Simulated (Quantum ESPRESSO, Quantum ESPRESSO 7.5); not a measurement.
# 1T-MgBr2, 1 layer: solver and mixing choices

Wanted: time, iterations and memory of 1T-MgBr2, 1 layer by eigensolver and mixing.

Calculated with Quantum ESPRESSO 7.5; plane-wave DFT, PBE, PseudoDojo norm-conserving pseudopotentials.

## (1) Starting point

The cell holds 3 atoms: 2 Br and 1 Mg. Its edges and angles: a = 3.880 Å, b = 3.880 Å, c = 19.476 Å, α = 90.0°, β = 90.0°, γ = 120.0°. It derives from MgBr2. Vacuum lies along c.

## (2) Self-consistent run: david, local-TF mixing, beta 0.4, history 8

The first run is the reference of the series.

Input file c0.in:

```
&control
  prefix = 'c0'
  outdir = './out'
  pseudo_dir = './pseudo'
  calculation = 'scf'
  tprnfor = .true.
/
&system
  ibrav = 0
  nat = 3
  ntyp = 2
  ecutwfc = 76
  ecutrho = 304
  occupations = 'smearing'
  smearing = 'fd'
  degauss = 0.004
  assume_isolated = 'esm'
  esm_bc = 'bc1'
/
&electrons
  conv_thr = 1e-07
  mixing_beta = 0.4
  electron_maxstep = 80
  mixing_mode = 'local-TF'
  diagonalization = 'david'
  mixing_ndim = 8
/
ATOMIC_SPECIES
  Br  79.9040  Br.dojo-sr-pbe-0.4.1-standard.upf
  Mg  24.3050  Mg.dojo-sr-pbe-0.4.1-standard.upf
CELL_PARAMETERS angstrom
  3.88000000000000 0.00000000000000 0.00000000000000
  -1.94000000000000 3.36017856668362 0.00000000000000
  0.00000000000000 0.00000000000000 19.47621236299851
ATOMIC_POSITIONS crystal
  Br  0.666666666667 0.333333333333 -0.063570172599
  Mg  0.000000000000 0.000000000000 0.000000000000
  Br  0.333333333333 0.666666666667 0.063570172599
K_POINTS automatic
  6 6 1 0 0 0
```

Launch:

```
> OMP_NUM_THREADS=1 mpirun -n 4 pw.x -nk 2 -in c0.in > c0.out
```

What it wrote:

```text
Program PWSCF v.7.5 starts
[citation notice left out]

     Parallel version (MPI & OpenMP), running on       4 processor cores
     Number of MPI processes:                 4
     Threads/MPI process:                     1

     MPI processes distributed on     1 nodes
[...]
Current dimensions of program PWSCF are:
     Max number of different atomic species (ntypx) = 10
     Max number of k-points (npk) =  40000
     Max angular momentum in pseudopotentials (lmaxx) =  4
     Message from routine setup:
     using ibrav=0 with symmetry is DISCOURAGED, use correct ibrav instead

     K-points division:     npool     =       2
     R & G space division:  proc/nbgrp/npool/nimage =       2
     Subspace diagonalization in iterative solution of the eigenvalue problem:
     a serial algorithm will be used

     Parallelization info
     --------------------
     sticks:   dense  smooth     PW     G-vecs:    dense   smooth      PW
     Min         567     567    156                76713    76713   11590
     Max         568     568    157                76726    76726   11607
     Sum        1135    1135    313               153439   153439   23197

     Using Slab Decomposition

     bravais-lattice index     =            0
     lattice parameter (alat)  =       7.3321  a.u.
     unit-cell volume          =    1713.5437 (a.u.)^3
     number of atoms/cell      =            3
     number of atomic types    =            2
     number of electrons       =        24.00
     number of Kohn-Sham states=           16
     kinetic-energy cutoff     =      76.0000  Ry
     charge density cutoff     =     304.0000  Ry
     scf convergence threshold =      1.0E-07
     mixing beta               =       0.4000
     number of iterations used =            8  local-TF  mixing
     Exchange-correlation= PBE
                           (   1   4   3   4   0   0   0)

     Effective Screening Medium Method
     =================================
     Boundary Conditions: Vacuum-Slab-Vacuum
     total charge in unit cell        =   0.0000
     grid points for fit at edges     =        4

     celldm(1)=   7.332137  celldm(2)=   0.000000  celldm(3)=   0.000000
     celldm(4)=   0.000000  celldm(5)=   0.000000  celldm(6)=   0.000000

     crystal axes: (cart. coord. in units of alat)
               a(1) = (   1.000000   0.000000   0.000000 )
               a(2) = (  -0.500000   0.866025   0.000000 )
               a(3) = (   0.000000   0.000000   5.019642 )

     reciprocal axes: (cart. coord. in units 2 pi/alat)
               b(1) = (  1.000000  0.577350 -0.000000 )
               b(2) = (  0.000000  1.154701  0.000000 )
               b(3) = (  0.000000 -0.000000  0.199217 )

     PseudoPot. # 1 for Br read from file:
     ./pseudo/Br.dojo-sr-pbe-0.4.1-standard.upf
     Pseudo is Norm-conserving + core correction, Zval =  7.0
     Generated using ONCVPSP code by D. R. Hamann
     Using radial grid of 1098 points,  6 beta functions with:
                l(1) =   0
                l(2) =   0
                l(3) =   1
                l(4) =   1
                l(5) =   2
                l(6) =   2

     PseudoPot. # 2 for Mg read from file:
     ./pseudo/Mg.dojo-sr-pbe-0.4.1-standard.upf
     Pseudo is Norm-conserving, Zval = 10.0
     Generated using ONCVPSP code by D. R. Hamann
     Using radial grid of 1510 points,  4 beta functions with:
                l(1) =   0
                l(2) =   0
                l(3) =   1
                l(4) =   1

     atomic species   valence    mass     pseudopotential
     Br                7.00    79.90400     Br( 1.00)
     Mg               10.00    24.30500     Mg( 1.00)

     12 Sym. Ops., with inversion, found

   Cartesian axes

     site n.     atom                  positions (alat units)
         1        Br     tau(   1) = (   0.5000000   0.2886751  -0.3190995  )
         2        Mg     tau(   2) = (   0.0000000   0.0000000   0.0000000  )
         3        Br     tau(   3) = (  -0.0000000   0.5773503   0.3190995  )

     number of k points=     7  Fermi-Dirac smearing, width (Ry)=  0.0040
                       cart. coord. in units 2pi/alat
        k(    1) = (   0.0000000   0.0000000   0.0000000), wk =   0.0555556
        k(    2) = (   0.0000000   0.1924501   0.0000000), wk =   0.3333333
        k(    3) = (   0.0000000   0.3849002   0.0000000), wk =   0.3333333
        k(    4) = (   0.0000000  -0.5773503   0.0000000), wk =   0.1666667
        k(    5) = (   0.1666667   0.2886751   0.0000000), wk =   0.3333333
        k(    6) = (   0.1666667   0.4811252   0.0000000), wk =   0.6666667
        k(    7) = (   0.3333333   0.5773503   0.0000000), wk =   0.1111111

     Dense  grid:   153439 G-vectors     FFT dimensions: (  45,  45, 216)

     Estimated max dynamical RAM per process >     103.47 MB

     Estimated total dynamical RAM >     376.40 MB

     Initial potential from superposition of free atoms

     starting charge      23.9992, renormalised to      24.0000

     negative rho (up, down):  4.807E-05 0.000E+00
     Starting wfcs are   13 randomized atomic wfcs +    3 random wfcs

     total cpu time spent up to now is        1.1 secs

     per-process dynamical memory:    55.0 Mb

     Self-consistent Calculation

     iteration #  1     ecut=    76.00 Ry     beta= 0.40
     Davidson diagonalization with overlap
     ethr =  1.00E-02,  avg # of iterations = 13.3

     Threshold (ethr) on eigenvalues was too large:
     Diagonalizing with lowered threshold

     Davidson diagonalization with overlap
     c_bands:  2 eigenvalues not converged
     ethr =  3.22E-04,  avg # of iterations = 15.7

     negative rho (up, down):  3.664E-07 0.000E+00

     total cpu time spent up to now is        6.7 secs

     total energy              =    -182.02079305 Ry
     estimated scf accuracy    <       0.06406112 Ry

     iteration #  2     ecut=    76.00 Ry     beta= 0.40
[...]
negative rho (up, down):  8.389E-06 0.000E+00

[...]
total energy              =    -182.00352561 Ry
     estimated scf accuracy    <       0.03740833 Ry

     iteration #  3     ecut=    76.00 Ry     beta= 0.40
[...]
negative rho (up, down):  1.405E-06 0.000E+00

[...]
total energy              =    -182.02061834 Ry
     estimated scf accuracy    <       0.00421843 Ry

     iteration #  4     ecut=    76.00 Ry     beta= 0.40
[...]
c_bands:  2 eigenvalues not converged
     c_bands:  2 eigenvalues not converged
[...]
total energy              =    -182.02193059 Ry
     estimated scf accuracy    <       0.00281891 Ry

     iteration #  5     ecut=    76.00 Ry     beta= 0.40
[...]
c_bands:  2 eigenvalues not converged
     c_bands:  2 eigenvalues not converged
[...]
total energy              =    -182.02175074 Ry
     estimated scf accuracy    <       0.00094705 Ry

     iteration #  6     ecut=    76.00 Ry     beta= 0.40
[...]
c_bands:  1 eigenvalues not converged
     c_bands:  2 eigenvalues not converged
     c_bands:  2 eigenvalues not converged
     c_bands:  1 eigenvalues not converged
[...]
total energy              =    -182.02235467 Ry
     estimated scf accuracy    <       0.00080609 Ry

     iteration #  7     ecut=    76.00 Ry     beta= 0.40
[...]
c_bands:  1 eigenvalues not converged
     c_bands:  1 eigenvalues not converged
     c_bands:  1 eigenvalues not converged
[...]
total energy              =    -182.02227417 Ry
     estimated scf accuracy    <       0.00046607 Ry

     iteration #  8     ecut=    76.00 Ry     beta= 0.40
[...]
total energy              =    -182.02208695 Ry
     estimated scf accuracy    <       0.00028011 Ry

     iteration #  9     ecut=    76.00 Ry     beta= 0.40
[...]
total energy              =    -182.02228618 Ry
     estimated scf accuracy    <       0.00021660 Ry

     iteration # 10     ecut=    76.00 Ry     beta= 0.40
[...]
total energy              =    -182.02222902 Ry
     estimated scf accuracy    <       0.00013296 Ry

     iteration # 11     ecut=    76.00 Ry     beta= 0.40
[...]
negative rho (up, down):  2.448E-07 0.000E+00

[...]
total energy              =    -182.02220945 Ry
     estimated scf accuracy    <       0.00004452 Ry

     iteration # 12     ecut=    76.00 Ry     beta= 0.40
[...]
negative rho (up, down):  2.707E-06 0.000E+00

[...]
total energy              =    -182.02218628 Ry
     estimated scf accuracy    <       0.00003170 Ry

     iteration # 13     ecut=    76.00 Ry     beta= 0.40
[...]
total energy              =    -182.02220189 Ry
     estimated scf accuracy    <       0.00000184 Ry

     iteration # 14     ecut=    76.00 Ry     beta= 0.40
[...]
total energy              =    -182.02220645 Ry
     estimated scf accuracy    <       0.00000406 Ry

     iteration # 15     ecut=    76.00 Ry     beta= 0.40
[...]
negative rho (up, down):  2.921E-05 0.000E+00

[...]
total energy              =    -182.02219934 Ry
     estimated scf accuracy    <       0.00000220 Ry

     iteration # 16     ecut=    76.00 Ry     beta= 0.40
[...]
total energy              =    -182.02220318 Ry
     estimated scf accuracy    <       0.00000642 Ry

     iteration # 17     ecut=    76.00 Ry     beta= 0.40
[...]
negative rho (up, down):  7.895E-08 0.000E+00

[...]
total energy              =    -182.02220017 Ry
     estimated scf accuracy    <       0.00000822 Ry

     iteration # 18     ecut=    76.00 Ry     beta= 0.40
[...]
negative rho (up, down):  4.587E-07 0.000E+00

[...]
total energy              =    -182.02220091 Ry
     estimated scf accuracy    <       0.00000286 Ry

     iteration # 19     ecut=    76.00 Ry     beta= 0.40
[...]
End of self-consistent calculation

          k = 0.0000 0.0000 0.0000 ( 19201 PWs)   bands (ev):

   -81.3061 -48.0869 -48.0650 -48.0650 -21.3961 -20.3103 -10.0592  -8.3019
    -8.3019  -7.6012  -7.6012  -7.4439  -2.2022  -1.2540  -0.3674  -0.2402

          k = 0.0000 0.1925 0.0000 ( 19137 PWs)   bands (ev):

   -81.3060 -48.0867 -48.0658 -48.0651 -21.2512 -20.2829 -10.0526  -9.2358
    -8.5790  -8.1672  -7.6072  -7.1998  -1.2785  -0.6737  -0.1704   0.0532

          k = 0.0000 0.3849 0.0000 ( 19178 PWs)   bands (ev):

   -81.3060 -48.0865 -48.0675 -48.0655 -20.9013 -20.2685 -10.6916 -10.0824
    -8.9916  -8.4724  -7.7222  -7.3414  -1.3869  -0.3939   0.6577   1.1231

          k = 0.0000-0.5774 0.0000 ( 19168 PWs)   bands (ev):

   -81.3060 -48.0863 -48.0684 -48.0657 -20.6452 -20.3313 -11.1891 -10.3589
    -9.1620  -8.1951  -7.7977  -7.6659  -1.7640  -0.1444   0.7781   1.8650

          k = 0.1667 0.2887 0.0000 ( 19134 PWs)   bands (ev):

   -81.3060 -48.0866 -48.0669 -48.0655 -21.0019 -20.2615 -10.3130  -9.9014
    -9.2868  -8.1366  -7.9913  -7.1970  -0.4840  -0.0054   0.0663   0.6678

          k = 0.1667 0.4811 0.0000 ( 19186 PWs)   bands (ev):

   -81.3060 -48.0864 -48.0680 -48.0662 -20.6648 -20.3113 -10.9418 -10.2434
    -9.6386  -8.4708  -7.9081  -7.4138  -0.7794   0.5678   1.1920   1.4104

[...]
the Fermi energy is    -5.4901 ev

!    total energy              =    -182.02219920 Ry
     estimated scf accuracy    <       0.00000008 Ry
     smearing contrib. (-TS)   =      -0.00000000 Ry
     internal energy E=F+TS    =    -182.02219920 Ry

     The total energy is F=E-TS. E is the sum of the following terms:
     one-electron contribution =     269.19566809 Ry
     hartree contribution      =    -140.34199305 Ry
     xc contribution           =     -36.83454115 Ry
     ewald contribution        =    -274.04133309 Ry

     convergence has been achieved in  19 iterations

     Forces acting on atoms (cartesian axes, Ry/au):

     atom    1 type  1   force =    -0.00000000    0.00000000   -0.07348139
     atom    2 type  2   force =     0.00000000    0.00000000    0.00000000
     atom    3 type  1   force =     0.00000000   -0.00000000    0.07348139

     Total force =     0.103918     Total SCF correction =     0.000755

[...]
=------------------------------------------------------------------------------=
   JOB DONE.
=------------------------------------------------------------------------------=
[...]
```

The job ended after 50 s (4 MPI ranks of Arm Neoverse V1, shared host; peak memory 0.48 GiB).

Read from the output:

* free energy: -2476.5382 eV
* Fermi energy: -5.490 eV
* valence top, on the run's zero: -7.197 eV
* conduction bottom, on the run's zero: -2.202 eV
* gap by band count: 4.995 eV
* vacuum line at the lower end of the cell, over the valence top: 7.197 eV
* vacuum line at the upper end of the cell, over the valence top: 7.197 eV

Electrostatic potential energy of an electron; zero at the highest filled level of the SCF mesh. The potential energy, planar mean by z:

```
z (Å)  potential energy, planar mean (eV)
   -9                                7.20
   -8                                7.20
   -7                                7.20
   -6                                7.20
   -5                                7.20
   -4                                7.19
   -3                                7.02
   -2                                3.21
   -1                               -7.91
    0                               -5.79
    1                               -7.91
    2                                3.21
    3                                7.02
    4                                7.19
    5                                7.20
    6                                7.20
    7                                7.20
    8                                7.20
    9                                7.20
```

The program's own clock; routines nest. Time by routine:

```
     routine  wall time (s)  calls
       PWSCF          49.66      1
   electrons          48.27      1
     c_bands          31.01     20
     cegterg          28.41     80
       h_psi          25.34    746
        fftw          24.58   9962
    vloc_psi          23.07    746
     mix_rho          11.34     20
        ffts           7.21   2064
    sum_band           3.93     20
    v_of_rho           1.68     20
      calbec           1.15    762
h_psi:calbec            1.1    746
  add_vuspsi            1.1    746
```

The vacuum levels are read from the outermost 0.7 Å of the cell on either side.

The run needed 19 iterations to bring the estimated error under 1e-07 Ry; the largest force on any atom, held or free, is 1.89 eV/Å, so this geometry is far from relaxed and its levels are not those of the real material.

Inside the slab this potential holds the local part of the pseudopotentials, which can be repulsive at the nuclei; only its value in the vacuum has a meaning of its own.

## (3) SCF with pw.x: david, plain mixing, beta 0.4, history 8

c1.in is the input of step 2 with these lines changed:

```diff
@@ -1,3 +1,3 @@
 &control
-  prefix = 'c0'
+  prefix = 'c1'
   outdir = './out'
@@ -23,3 +23,3 @@
   electron_maxstep = 80
-  mixing_mode = 'local-TF'
+  mixing_mode = 'plain'
   diagonalization = 'david'
```

Launch:

```
> OMP_NUM_THREADS=1 mpirun -n 4 pw.x -nk 2 -in c1.in > c1.out
```

What it wrote:

```text
[banner, memory and clock lines left out]
Program PWSCF v.7.5 starts
[...]
Message from routine setup:
[...]
number of electrons       =        24.00
     number of Kohn-Sham states=           16
     kinetic-energy cutoff     =      76.0000  Ry
     charge density cutoff     =     304.0000  Ry
[...]
number of k points=     7  Fermi-Dirac smearing, width (Ry)=  0.0040
[...]
Dense  grid:   153439 G-vectors     FFT dimensions: (  45,  45, 216)
[...]
negative rho (up, down):  4.807E-05 0.000E+00
     Starting wfcs are   13 randomized atomic wfcs +    3 random wfcs
[...]
negative rho (up, down):  1.532E-05 0.000E+00
[...]
estimated scf accuracy    <       0.06406112 Ry
[...]
negative rho (up, down):  2.254E-07 0.000E+00
[...]
estimated scf accuracy    <       0.01213872 Ry
[...]
negative rho (up, down):  4.398E-07 0.000E+00
[...]
estimated scf accuracy    <       0.00297908 Ry
[...]
estimated scf accuracy    <       0.00043591 Ry
[...]
estimated scf accuracy    <       0.00014062 Ry
[...]
estimated scf accuracy    <       0.00044729 Ry
[...]
estimated scf accuracy    <       0.00000994 Ry
[...]
estimated scf accuracy    <       0.00000267 Ry
[...]
estimated scf accuracy    <       0.00000040 Ry
[...]
the Fermi energy is    -5.4889 ev
!    total energy              =    -182.02219922 Ry
     estimated scf accuracy    <       0.00000007 Ry
     smearing contrib. (-TS)   =      -0.00000000 Ry
     internal energy E=F+TS    =    -182.02219922 Ry
[...]
one-electron contribution =     269.19932913 Ry
     hartree contribution      =    -140.34571869 Ry
     xc contribution           =     -36.83447656 Ry
     ewald contribution        =    -274.04133309 Ry
     convergence has been achieved in  10 iterations
[...]
Total force =     0.103220     Total SCF correction =     0.000856
[...]
```

Elapsed: 29 s, on 4 MPI ranks; peak memory 0.42 GiB; 1.9 min of CPU time.

Read from the output:

| Property | Result |
| --- | --- |
| Fermi energy | -5.489 eV |
| valence top, on the run's zero | -7.194 eV |
| conduction bottom, on the run's zero | -2.199 eV |
| vacuum line at the lower end of the cell, over the valence top | 7.194 eV |
| vacuum line at the upper end of the cell, over the valence top | 7.194 eV |

The program's own clock; routines nest. Time by routine:

```
     routine  wall time (s)  calls
       PWSCF           28.2      1
   electrons          26.95      1
     c_bands          23.65     11
     cegterg          22.25     44
       h_psi          19.64    589
        fftw          18.26   7314
    vloc_psi          17.81    589
    sum_band            2.2     11
    v_of_rho           0.98     11
      calbec           0.92    605
    init_run            0.9      1
  add_vuspsi            0.9    589
h_psi:calbec           0.87    589
         fft            0.5    121
```

Counted from each run's own zero (the valence top), the vacuum level differs from the first run's by -3 meV.

(Part 1 of 3 ends here.)

[Logs are printed without paths, hosts, clocks, repeated set-up lines and the standing remarks that a program may print on its own settings, such as how far it seeks lower states.]

[Hosts, paths, dates, database ids (printed as entryN), source tags and the programs' standing remarks are cut or masked in the printed files.]

[Maps of the electrostatic potential energy from the unnamed code leave out the sawtooth potential of an applied field or a dipole correction, so their vacuum need not be flat; planar profiles and work functions include it.]
